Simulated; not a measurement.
## Scatterers in a linear C chain

Aim: how strongly do single defects scatter electrons in this chain?

Main program and level: unnamed code; DFT PBEsol, plane waves, PAW; relaxation of a chain's period, in the first sound run; inputs show where later runs differ.

### Step 1. Set-up

The cell holds 1 atom: 1 C. Cell: a = 7.500 Å, b = 7.500 Å, c = 1.414 Å, α = 90.0°, β = 90.0°, γ = 90.0°. Vacuum lies along a and b. The structure's axis is c.

### Step 2. Relaxing the period

Band widths follow the bond lengths, so the chain is relaxed first. The atoms and the third cell vector are free; the box across stays fixed as vacuum. Moments are seeded so that a magnetic state can form if it lies lower. A Fermi-Dirac smearing is set since the result may be a metal. The pressure printed is a third of the stress's trace over the whole box, vacuum included; only the stress along the axis is relaxed.

Input file input.yaml:

```yaml
crystal:
  lattice:
    - [7.5, 0.0, 0.0]
    - [0.0, 7.5, 0.0]
    - [0.0, 0.0, 1.4136]
  atoms:
    - { symbol: C, position: [0.5, 0.5, 0.0], spin: 0.3 }
magnetization:
  spin_polarized: true
kpoints:
  mp_grid: { grid: [1, 1, 57] }
scf:
  occupations: { method: fermi_dirac, width: 0.05 }
hamiltonian:
  xc: pbesol
relax:
  cell: { fix: [a, b, alpha, beta, gamma] }
  max_steps: 60
```

Run with:

```bash
> dft run input.yaml --threads 4 --pin off --max-ram 8192MiB --backend cpu --events-out ev --progress --plain --runs-dir out
```

Numbers of over 12 decimals in the logs are rounded to 6 here.

Output:

```text
Engine: dft, aarch64-unknown-linux-gnu
Pseudopotentials: kind: paw
Pseudopotential: C, paw, valence charge 4, recommended cutoff 420 eV (normal), C.paw
Functional definition: PBEsol
  exchange = pbesol_x
  correlation = pbesol_c
Crystal: 1 atoms, lattice volume = 79.515 Å³
Basis set: ecut = 420 eV, 1581 PW (Γ), exchange–correlation on 108×108×20 points (8 copies of the dense FFT grid, shifted against one another)
Bands: 7, of which v1, the nominal top of the filled ones, is band 2 counted from 1 (1 counted from 0)
Symmetry: 16 space group operations
Space group: P4/mmm (ITA 123), of the structure as read, at distance tolerance 4.3e-5 Å
Magnetic group: BNS 123.339 (UNI 999), of the structure as read, at distance tolerance 4.3e-5 Å
k-points: 29 of 57
Non-local potential: C, projectors of the file, l = 0: 2, l = 1: 2, l = 2: 1
PAW form: soft (Blöchl's): semilocal exchange-correlation on the pseudo side does not see the compensation charge
PAW frozen core: C, regenerated for the run's functional, and the local potential with it (the file was generated under x = pbe(κ = 0.804, μ = 0.219515), c = pbe(β = 0.066725))
PAW one-centre angular grid: C, 110 points (default); XC on 64 Gauss nodes
Initial density: superposition of atomic densities (neutral atoms: chi_scale 0, normalization atom)
Starting moments: Σ|m| = 0.3 μB on 1 of 1 site
Initial wavefunctions: pseudopotential atomic-orbital guess
Functional: x = pbesol(κ = 0.804, μ = 0.123457), c = pbesol(β = 0.046)
SCF iter   1: F=—  HF=-245.303967 eV  |F-HF|=—  |Δ(HF+E_count)|=         —  Δρ=1.98e-2 (↑1.34e-2 ↓1.98e-2)  dr2=7.07e-1  dr2_m=2.92e-2  M=0.042 μB ∫|m|=0.043 μB  β_m=0.30  ethr=3.10e-3  ⟨swp⟩=6.2  Hψ=3245  notcnv=0
preconditioner: auto → none  [insulator: Δε(μ)=0.439 eV  Ē_g=16.342 eV  σ=0.050 eV  W_gap=0.55  n_scr=8 (ndim 8)  ℏωp=7.3 eV  f_vac=0.680  D(μ)=0.41/eV (n_scr^D=4)  ε∞_Penn≈1.2]
SCF iter   2: F=—  HF=-245.113319 eV  |F-HF|=—  |Δ(HF+E_count)|=   1.91e-1  Δρ=1.21e-2 (↑8.38e-3 ↓1.21e-2)  dr2=2.08e-1  dr2_m=1.57e-2  M=0.036 μB ∫|m|=0.037 μB  β_m=0.30  ethr=3.10e-3  ⟨swp⟩=3.0  Hψ=1189  notcnv=0  defer=28
SCF iter   3: F=—  HF=-245.048879 eV  |F-HF|=—  |Δ(HF+E_count)|=   6.44e-2  Δρ=4.50e-3 (↑4.50e-3 ↓3.71e-3)  dr2=7.75e-3  dr2_m=7.97e-3  M=0.034 μB ∫|m|=0.035 μB  β_m=0.30  ethr=3.10e-3  ⟨swp⟩=2.1  Hψ=725  notcnv=0  defer=28
SCF iter   4: F=—  HF=-245.051986 eV  |F-HF|=—  |Δ(HF+E_count)|=   3.11e-3  Δρ=2.56e-3 (↑2.19e-3 ↓2.56e-3)  dr2=3.38e-4  dr2_m=4.06e-3  M=0.032 μB ∫|m|=0.033 μB  β_m=0.30  ethr=1.94e-4  ⟨swp⟩=2.7  Hψ=701  notcnv=0  defer=42
SCF iter   5: F=—  HF=-245.053623 eV  |F-HF|=—  |Δ(HF+E_count)|=   1.64e-3  Δρ=1.75e-3 (↑1.75e-3 ↓1.73e-3)  dr2=5.65e-6  dr2_m=2.20e-3  M=0.030 μB ∫|m|=0.030 μB  β_m=0.30  ethr=8.45e-6  ⟨swp⟩=2.5  Hψ=585  notcnv=0  defer=42
SCF iter   6: F=—  HF=-245.054572 eV  |F-HF|=—  |Δ(HF+E_count)|=   9.48e-4  Δρ=1.31e-3 (↑1.30e-3 ↓1.31e-3)  dr2=4.98e-7  dr2_m=1.24e-3  M=0.026 μB ∫|m|=0.026 μB  β_m=0.30  ethr=1.41e-7  ⟨swp⟩=2.1  Hψ=721  notcnv=0  defer=40
SCF iter   7: F=—  HF=-245.055103 eV  |F-HF|=—  |Δ(HF+E_count)|=   5.31e-4  Δρ=1.01e-3 (↑1.01e-3 ↓1.00e-3)  dr2=1.70e-9  dr2_m=7.36e-4  M=0.023 μB ∫|m|=0.023 μB  β_m=0.30  ethr=1.25e-8  ⟨swp⟩=2.5  Hψ=540  notcnv=0  defer=40
Mixer restart at iter 7: flushing history
spin-set hold released at iteration 7 (site moments contracting): the magnetisation degrees of freedom join the quasi-Newton model from the next iteration; the mixer history was flushed
SCF iter   8: F=—  HF=-245.055421 eV  |F-HF|=—  |Δ(HF+E_count)|=   3.18e-4  Δρ=7.88e-4 (↑7.88e-4 ↓7.88e-4)  dr2=9.09e-10  dr2_m=4.52e-4  M=0.020 μB ∫|m|=0.020 μB  β_m=0.60  ethr=4.24e-11  ⟨swp⟩=3.7  Hψ=692  notcnv=0  defer=40
SCF iter   9: F=—  HF=-245.055976 eV  |F-HF|=—  |Δ(HF+E_count)|=   5.55e-4  Δρ=1.75e-4 (↑1.75e-4 ↓1.75e-4)  dr2=2.99e-11  dr2_m=2.22e-5  M=0.006 μB ∫|m|=0.006 μB  β_m=0.82  ethr=2.27e-11  ⟨swp⟩=4.1  Hψ=740  notcnv=0  defer=41
SCF iter  10: F=—  HF=-245.056013 eV  |F-HF|=—  |Δ(HF+E_count)|=   3.71e-5  Δρ=2.95e-5 (↑2.95e-5 ↓2.95e-5)  dr2=1.21e-11  dr2_m=6.34e-7  M=0.001 μB ∫|m|=0.001 μB  β_m=0.91  ethr=1.00e-12  ⟨swp⟩=4.8  Hψ=804  notcnv=0  defer=41
SCF iter  11: F=—  HF=-245.056014 eV  |F-HF|=—  |Δ(HF+E_count)|=   8.63e-7  Δρ=2.95e-6 (↑2.95e-6 ↓2.88e-6)  dr2=8.92e-12  dr2_m=6.19e-9  M=-0.000 μB ∫|m|=0.000 μB  β_m=0.96  ethr=1.00e-12  ⟨swp⟩=4.2  Hψ=936  notcnv=0
SCF iter  12: F=—  HF=-245.056014 eV  |F-HF|=—  |Δ(HF+E_count)|=   8.58e-9  Δρ=3.71e-7 (↑3.71e-7 ↓3.22e-7)  dr2=7.73e-12  dr2_m=8.67e-11  M=0.000 μB ∫|m|=0.000 μB  β_m=0.87  ethr=1.00e-12  ⟨swp⟩=3.0  Hψ=798  notcnv=0
SCF iter  13: F=-245.056014 eV  HF=-245.056014 eV  |F-HF|=1.05e-12  |Δ(HF+E_count)|=  1.61e-10  Δρ=6.66e-8 (↑4.61e-8 ↓6.66e-8)  dr2=1.47e-12  dr2_m=2.14e-12  M=0.000 μB ∫|m|=0.000 μB  ethr=1.00e-12  ⟨swp⟩=2.0  Hψ=680  notcnv=0
WARN: the starting moments were not kept: the SCF closed with an absolute magnetisation of 2.0e-6 μB, where they sum to 0.3 μB in size (1 site). That is at most 0.1 of that sum. Measured as dr2_m measures the in/out step, that magnetisation stands 2.1e-12 eV from none, at or under the dr2_threshold of 1.0e-7 eV: it is no larger than a step whose dr2_m would equal this threshold. The system may hold no moment; this SC [...]
SCF 1 converged in 13 iterations: F = -245.056014 eV  dr2 = 1.47e-12
  greatest PAW one-centre occupation: 0.627 electrons in one spin orbital (limit 2), on the C atom at site 0 (counted from 0), in its partial waves of l = 0
relax step   1: F+E_penalty+E_count = -245.05601353 eV  Δ(F+E_penalty+E_count) = +0.000e0 eV  max|allowed force component| = 0.000e0 eV/Å  Δτ_max = 0.0000 Å  P = -6.720 GPa  Ω = 79.515 Å³  fix = [a, b, alpha, beta, gamma]  reactions: a +0.017, b +0.017 GPa  (13 SCF iters, dr2 threshold 1.00e-7 eV, accepted)
Crystal: 1 atoms, lattice volume = 75.639 Å³
Basis set: ecut = 420 eV, 1501 PW (Γ), exchange–correlation on 108×108×20 points (8 copies of the dense FFT grid, shifted against one another)
Initial density: handed on by an earlier stage of this run
Starting moments: Σ|m| = 0.3 μB on 1 of 1 site; this step starts from the density that it was given
Initial wavefunctions: those handed on with the density
iter 1 solved again at ethr=1.73e-3 eV; its pass at ethr=3.10e-3 eV (dr2=6.94e-2 eV) is discarded
SCF iter   1: F=—  HF=-245.479982 eV  |F-HF|=—  |Δ(HF+E_count)|=         —  Δρ=4.93e-3 (↑4.48e-3 ↓4.93e-3)  dr2=7.05e-2  dr2_m=8.19e-5  M=0.005 μB ∫|m|=0.005 μB  β_m=0.30  ethr=1.73e-3  ⟨swp⟩=1.0  Hψ=4200  notcnv=0
[...]
iter 6 did not close the SCF: its close was put off for a magnetic moment that had not settled (scf_convergence_deferred on its scf_iter line)
SCF iter   6: F=-245.587256 eV  HF=-245.587256 eV  |F-HF|=1.24e-8  |Δ(HF+E_count)|=   4.44e-7  Δρ=4.84e-6 (↑4.84e-6 ↓4.68e-6)  dr2=1.13e-9  dr2_m=1.43e-8  M=0.000 μB ∫|m|=0.000 μB  β_m=0.96  ethr=2.60e-10  ⟨swp⟩=3.9  Hψ=922  notcnv=0
iter 7 did not close the SCF: its close was put off for a magnetic moment that had not settled (scf_convergence_deferred on its scf_iter line)
SCF iter   7: F=-245.587256 eV  HF=-245.587256 eV  |F-HF|=1.90e-11  |Δ(HF+E_count)|=   2.43e-8  Δρ=2.29e-7 (↑2.22e-7 ↓2.29e-7)  dr2=5.69e-11  dr2_m=1.29e-11  M=-0.000 μB ∫|m|=0.000 μB  β_m=0.95  ethr=2.82e-11  ⟨swp⟩=1.3  Hψ=1150  notcnv=0
SCF iter   8: F=-245.587256 eV  HF=-245.587256 eV  |F-HF|=5.68e-14  |Δ(HF+E_count)|=  1.34e-12  Δρ=1.69e-8 (↑1.66e-8 ↓1.69e-8)  dr2=1.53e-13  dr2_m=1.57e-13  M=0.000 μB ∫|m|=0.000 μB  ethr=1.42e-12  ⟨swp⟩=1.0  Hψ=1050  notcnv=0
the starting moments were not kept: the SCF closed with an absolute magnetisation of 1.6e-7 μB, where they sum to 0.3 μB in size (1 site). That is at most 0.1 of that sum. Measured as dr2_m measures the in/out step, that magnetisation stands 1.8e-14 eV from none, at or under the dr2_threshold of 1.0e-7 eV: it is no larger than a step whose dr2_m would equal this threshold.
SCF 3 converged in 8 iterations: F = -245.587256 eV  dr2 = 1.53e-13
  greatest PAW one-centre occupation: 0.696 electrons in one spin orbital (limit 2), on the C atom at site 0 (counted from 0), in its partial waves of l = 0
relax step   3: F+E_penalty+E_count = -245.58725585 eV  Δ(F+E_penalty+E_count) = -1.375e-1 eV  max|allowed force component| = 0.000e0 eV/Å  Δτ_max = 0.0000 Å  P = +0.428 GPa  Ω = 71.762 Å³  energy of the carried Pulay correction = +2.367e-3 eV  fix = [a, b, alpha, beta, gamma]  reactions: a +0.032, b +0.032 GPa  (8 SCF iters, dr2 threshold 1.00e-7 eV, accepted)
[...]
relax step   4: F+E_penalty+E_count = -245.58832128 eV  Δ(F+E_penalty+E_count) = -1.065e-3 eV  max|allowed force component| = 0.000e0 eV/Å  Δτ_max = 0.0000 Å  P = +0.010 GPa  Ω = 72.081 Å³  energy of the carried Pulay correction = +2.263e-3 eV  fix = [a, b, alpha, beta, gamma]  reactions: a +0.032, b +0.032 GPa  (7 SCF iters, dr2 threshold 1.00e-7 eV, accepted)
[...]
relax step   5: F+E_penalty+E_count = -245.58694512 eV  Δ(F+E_penalty+E_count) = +1.376e-3 eV  max|allowed force component| = 0.000e0 eV/Å  Δτ_max = 0.0000 Å  P = -0.014 GPa  Ω = 72.081 Å³  fix = [a, b, alpha, beta, gamma]  reactions: a +0.012, b +0.012 GPa  stress off target by 6.72e-2 GPa on what of the cell is left free  SCF on the basis re-selected at this cell (its energy is not comparable with the rows above)  (5 SCF iters)
[...]
relax step   6: F+E_penalty+E_count = -245.58695515 eV  Δ(F+E_penalty+E_count) = -1.003e-5 eV  max|allowed force component| = 0.000e0 eV/Å  Δτ_max = 0.0000 Å  P = +0.008 GPa  Ω = 72.064 Å³  energy of the carried Pulay correction = +6.409e-6 eV  fix = [a, b, alpha, beta, gamma]  reactions: a +0.012, b +0.012 GPa  (6 SCF iters, dr2 threshold 1.13e-8 eV, accepted)
iter 1 solved again at ethr=6.42e-8 eV; its pass at ethr=3.10e-3 eV (dr2=2.57e-6 eV) is discarded
SCF iter   1: F=—  HF=-245.586953 eV  |F-HF|=—  |Δ(HF+E_count)|=         —  Δρ=2.77e-7 (↑2.75e-7 ↓2.77e-7)  dr2=1.82e-11  dr2_m=5.66e-14  M=0.000 μB ∫|m|=0.000 μB  β_m=0.30  ethr=6.42e-8  ⟨swp⟩=3.3  Hψ=4457  notcnv=0
eigensolver tolerance schedule: the retry pair's looser diagonalisation over-reported the residual by 140827.66 of it (diagonalisation noise at an unbounded share of the residual, at the tolerance the schedule requests for it); recorded, not acted on — ethr = c·dr2/N_el stays at c = 1.0e-1
preconditioner: auto → none  [insulator: Δε(μ)=0.744 eV  Ē_g=19.241 eV  σ=0.050 eV  W_gap=0.75  n_scr=12 (ndim 8)  ℏωp=8.7 eV  f_vac=0.734  D(μ)=0.53/eV (n_scr^D=4)  ε∞_Penn≈1.2]
SCF iter   2: F=—  HF=-245.586953 eV  |F-HF|=—  |Δ(HF+E_count)|=   5.31e-7  Δρ=1.87e-7 (↑1.86e-7 ↓1.87e-7)  dr2=7.88e-12  dr2_m=7.57e-14  M=0.000 μB ∫|m|=0.000 μB  β_m=0.52  ethr=1.00e-12  ⟨swp⟩=3.6  Hψ=1526  notcnv=0
SCF iter   3: F=-245.586953 eV  HF=-245.586953 eV  |F-HF|=5.66e-12  |Δ(HF+E_count)|=  5.64e-11  Δρ=5.34e-8 (↑5.09e-8 ↓5.34e-8)  dr2=7.96e-13  dr2_m=2.31e-14  M=0.000 μB ∫|m|=0.000 μB  ethr=1.00e-12  ⟨swp⟩=3.6  Hψ=1275  notcnv=0
the starting moments were not kept: the SCF closed with an absolute magnetisation of 1.9e-7 μB, where they sum to 0.3 μB in size (1 site). That is at most 0.1 of that sum. Measured as dr2_m measures the in/out step, that magnetisation stands 2.2e-14 eV from none, at or under the dr2_threshold of 1.0e-11 eV: it is no larger than a step whose dr2_m would equal this threshold.
SCF 7 converged in 3 iterations: F = -245.586953 eV  dr2 = 7.96e-13
relax step   7: F+E_penalty+E_count = -245.58695265 eV  Δ(F+E_penalty+E_count) = +2.508e-6 eV  max|allowed force component| = 0.000e0 eV/Å  Δτ_max = 0.0000 Å  P = +0.008 GPa  Ω = 72.064 Å³  fix = [a, b, alpha, beta, gamma]  reactions: a +0.012, b +0.012 GPa  stress off target by 8.50e-4 GPa on what of the cell is left free  SCF on the basis re-selected at this cell (its energy is not comparable with the rows above)  (3 SCF iters)
basis re-selected at this cell: Δ(F+E_penalty+E_count) = +2.508e-6 eV, ΔP = +0.000 GPa vs the last step (what re-selecting the basis moved, of the pressure what is left beyond the Pulay correction that the steps carried, after the strain that the cell walked since its last selection, with what the two solves' SCF thresholds leave and, on support functions, any second-order correction that the steps lacked; it is no measure of the basis error at this ecutwfc). This SCF's stress stands 8.50e-4 GPa from its target on what of the cell is left free (relax.cell.stress_tol is 5.00e-2 GPa) and its largest allowed force component is 0.00e0 eV/Å (relax.f_tol is 1.00e-2 eV/Å): [rest of the remark cut]
SCF converged after 3 iterations
Magnetization: 0.0000 μB (2.0000 up, 2.0000 down)
Absolute magnetization: 0.0000 μB (∫|ρ↑−ρ↓|, with the PAW one-centre terms)
Spin contamination: 0.0000 ħ² per cell (⟨S²⟩ above its minimum at these occupations)
Per-site moments (μB) at R_I (Å): [(6.103317937363537e-8, 0.528466)]
Free energy (F): -245.586953 eV
Harris-Foulkes:  -245.586953 eV  (|F-HF|=5.66e-12)
Internal energy: -245.583006 eV  (E = F + TS)
E sigma→0 (E₀):  -245.584979 eV
Entropy (-TS):   -0.003946 eV (-3.946 meV/atom)
Fermi energy:    -3.962766 eV
--- Per-component energies (eV) ---
  E_band       = -48.283965
  E_kinetic    = 88.336036
  E_local      = -462.643658  (includes V_loc(G=0)·N_el)
  E_nonlocal   = 28.033517
  E_hartree    = 181.077481
  E_xc         = -46.126360
  E_vxc        = -57.143164  (∫ρ·V_xc dr)
  E_paw        = -95.550897  (= ΣΔE_a)
  E_vpaw       = -7.021660  (= ΣTr[D̂ρ^β])
  E_aug_tail   = 0.000009  (compensation charges beyond the density's cutoff)
  E_ewald      = 61.269765
  E_core_change = 0.021101  (= ΣΔE_core)
  E_smearing   = -0.003946  (= −TS)
  E_closure    = 0.000000  (closes the sum)
  Σ components = -245.586953   (vs F -245.586953, Δ=0.00e0)
--- Forces (eV/Å), atoms counted from 1 ---
  atom   1  C      0.00000000    -0.00000000     0.00000000
  max |Σ_I F_I| component: 7.89e-30 eV/Å
--- Stress (GPa, compression-positive) ---
        0.012172       0.000000       0.000000
        0.000000       0.012172       0.000000
        0.000000       0.000000      -0.000850
  P = ⅓ Tr σ = 0.0078 GPa (0.078 kbar)
--- Relaxed structure (5 steps of the walk, 5 accepted, 2 SCFs on fresh bases) ---
  F+E_penalty+E_count = -245.58695265 eV   max|allowed force component| = 0.000e0 eV/Å   (the final SCF, on the basis selected at the relaxed cell)
  cell:  # Å, volume = 72.0635 Å³
    - [7.5, 0.0, 0.0]
    - [0.0, 7.5, 0.0]
    - [0.0, 0.0, 1.281130]
  atoms:
    - { symbol: C, position: [0.5, 0.5, 0.0] }
```

Run time: 4.2 s. Hardware: 4 threads of Arm Neoverse V2, shared host; peak memory 0.3 GiB; 15 s of CPU time.

Step by step:

| step | energy less that of the first step (eV) | largest force component (eV/Å) | pressure (GPa) | volume (Å³) |
| --- | --- | --- | --- | --- |
| 1 | 0.0000 | 0.0000 | -6.72 | 79.52 |
| 2 | -0.3937 | 0.0000 | -3.86 | 75.64 |
| 3 | -0.5312 | 0.0000 | 0.43 | 71.76 |
| 4 | -0.5323 | 0.0000 | 0.01 | 72.08 |
| 5* | -0.5309 | 0.0000 | -0.01 | 72.08 |
| 6 | -0.5309 | 0.0000 | 0.01 | 72.06 |
| 7* | -0.5309 | 0.0000 | 0.01 | 72.06 |

Relaxation steps marked * repeat the geometry before them on a plane-wave basis chosen anew for their cell, so energy and pressure can jump there.

| cell as run | before | after | change |
| --- | --- | --- | --- |
| c (Å) | 1.414 | 1.281 | -9.4 % |

Final coordinates:

```cif
data_structure
_symmetry_space_group_name_H-M 'P 1'
_symmetry_Int_Tables_number 1
_cell_length_a 7.5000
_cell_length_b 7.5000
_cell_length_c 1.2811
_cell_angle_alpha 90.000
_cell_angle_beta 90.000
_cell_angle_gamma 90.000
_cell_volume 72.06
loop_
_atom_site_label
_atom_site_type_symbol
_atom_site_fract_x
_atom_site_fract_y
_atom_site_fract_z
_atom_site_occupancy
C1 C 0.50000 0.50000 0.00000 1
```

This step gave:

```yaml
energy_at_zero_smearing: -245.5850 eV
cell_length_along_the_wire: 1.281 Å
```

The cell's length comes to 1.281 Å with no moment.

### Step 3. The wire at its relaxed period

This step: DFT PBEsol, plane waves, PAW; channels and complex bands of a perfect chain.

At the relaxed period the Bloch states of the perfect chain are found at each energy: those that move forward count the open channels, and those that decay describe how a disturbance dies away inside the wire itself. An energy step of 0.035 eV is under the 0.039 eV that the program asks for its thermal average at 300 K.

input.yaml, the sections that differ from step 2:

```yaml
crystal:
  lattice:
    - [7.5, 0.0, 0.0]
    - [0.0, 7.5, 0.0]
    - [0.0, 0.0, 1.2811296275]
  atoms:
    - { symbol: C, position: [0.5, 0.5, 0.0] }
kpoints:
  mp_grid: { grid: [1, 1, 63] }
output:
  transmission:
    e_range: [-2, 2]
    de: 0.035
    kmesh: [1, 1]
    reduced_basis: true
    leads: [[0, 0]]
# scf, hamiltonian: as in step 2
# magnetization: removed
# relax: removed
```

Output:

```text
[...]
Crystal: 1 atoms, lattice volume = 72.064 Å³
Basis set: ecut = 420 eV, 1389 PW (Γ)
Bands: 6, of which v1, the nominal top of the filled ones, is band 2 counted from 1 (1 counted from 0)
Symmetry: 16 space group operations
[...]
k-points: 32 of 63
[...]
SCF iter   1: F=—  HF=-245.585114 eV  |F-HF|=—  |Δ(HF+E_count)|=         —  Δρ=3.01e-3  dr2=2.47e-3  ethr=1.77e-3  ⟨swp⟩=5.6  Hψ=1647  notcnv=0
[...]
SCF iter   6: F=-245.587383 eV  HF=-245.587383 eV  |F-HF|=8.67e-12  |Δ(HF+E_count)|=   1.93e-9  Δρ=1.44e-7  dr2=1.37e-11  ethr=4.26e-12  ⟨swp⟩=2.8  Hψ=761  notcnv=0
SCF 1 converged in 6 iterations: F = -245.587383 eV  dr2 = 1.37e-11
[...]
transmission: 2 of 12 steps passed
transmission: 4 of 12 steps passed
[...]
transmission: 12 of 12 steps passed
SCF converged after 6 iterations
Free energy (F): -245.587383 eV
[...]
Internal energy: -245.583812 eV  (E = F + TS)
E sigma→0 (E₀):  -245.585598 eV
Entropy (-TS):   -0.003571 eV (-3.571 meV/atom)
Fermi energy:    -3.723891 eV
[...]
--- Band table (eV; the first three rows and the last of 32) ---
[...]
--- Transmission ---
  basis      : 497 plane waves across, 2 finite elements along
  points     : 1, standing for a mesh of 1 x 1
  filling    : by the input's occupations and mesh, since the crystals that have channels conduct as metals do. If one of these is a semiconductor, that mesh has misplaced its level
  energies   : 115 from -2.000000 to 1.990000 eV about the Fermi level, 0.035000 eV apart; the leads are filled to 0.000000 eV, and channels, transmission and decay are at -0.005000 eV
  crystal 0  : C1, at the sites [0, 0], period 1.2811 Å: whole cells are its period
    offset         : up to 0.0000 Å between an atom of the period and one for which it stands
    filled         : 112.8 meV over the level at which it is neutral
    channels       : 2.000000e0 a spin
    conductance    : 2.7549e14 S/m² at 300 K; may be off by some 0.0 % by where its bands' edges are placed, 0.0 % from the distance to neutral
```

Run time: 3.3 s. Hardware: 4 threads; peak memory 0.32 GiB; 9.8 s of CPU time.

This step gave:

```
energy at zero smearing                                  : -245.5856 eV
channels at the energy nearest the Fermi level, one spin : 2
conductance of the lead as this run defines it           : 2.000 G₀
band gap                                                 : 0 eV
```

The open channels of the lead, one spin stays at 2 for energy from -2 to 1.99 eV.

The slowest values at each energy, most degenerate partners merged, listed up to 1.5 1/Å. Im kz of the slowest decaying states against energy, zero at the Fermi level:

| energy (eV) | decay 1 (Å⁻¹) | decay 2 (Å⁻¹) | decay 3 (Å⁻¹) | decay 4 (Å⁻¹) |
| --- | --- | --- | --- | --- |
| -2.000 | 0.877 | 1.28 | 1.48 | - |
| -1.790 | 0.879 | 1.26 | 1.46 | - |
| -1.615 | 0.880 | 1.24 | 1.44 | 1.49 |
| -1.405 | 0.881 | 1.22 | 1.42 | 1.47 |
| -1.195 | 0.882 | 1.19 | 1.40 | 1.45 |
| -0.985 | 0.882 | 1.17 | 1.38 | 1.43 |
| -0.810 | 0.881 | 1.15 | 1.37 | 1.42 |
| -0.600 | 0.881 | 1.13 | 1.35 | 1.40 |
| -0.390 | 0.879 | 1.10 | 1.33 | 1.38 |
| -0.215 | 0.878 | 1.08 | 1.31 | 1.36 |
| -0.005 | 0.876 | 1.05 | 1.29 | 1.34 |
| 0.205 | 0.873 | 1.02 | 1.26 | 1.32 |
| 0.415 | 0.870 | 0.996 | 1.24 | 1.30 |
| 0.590 | 0.868 | 0.972 | 1.22 | 1.28 |
| 0.800 | 0.864 | 0.943 | 1.20 | 1.26 |
| 1.010 | 0.859 | 0.912 | 1.18 | 1.24 |
| 1.185 | 0.856 | 0.886 | 1.16 | 1.22 |
| 1.395 | 0.850 | 0.853 | 1.13 | 1.20 |
| 1.605 | 0.819 | 0.845 | 1.11 | 1.17 |
| 1.815 | 0.784 | 0.839 | 1.09 | 1.15 |

By hand: the program gives 2.7549 × 10^14 S/m² over the cell's cross-section of 56.25 Å² = 5.625 × 10^-19 m², so one cell conducts 1.550 × 10^-4 S. Divided by G0 = 2e²/h = 7.748 × 10^-5 S this is 2.00 G0, a resistance of 6.45 kΩ.

At the computed energy nearest the Fermi level there are 2 channels a spin, and the thermal average gives 2.00 G₀.

(Continued in part 2 of 6.)

[Logs are printed without paths, hosts, clocks, repeated set-up lines and the standing remarks that a program may print on its own settings, such as how far it seeks lower states.]

[Hosts, paths, dates, database ids (printed as entryN), source tags and the programs' standing remarks are cut or masked in the printed files.]
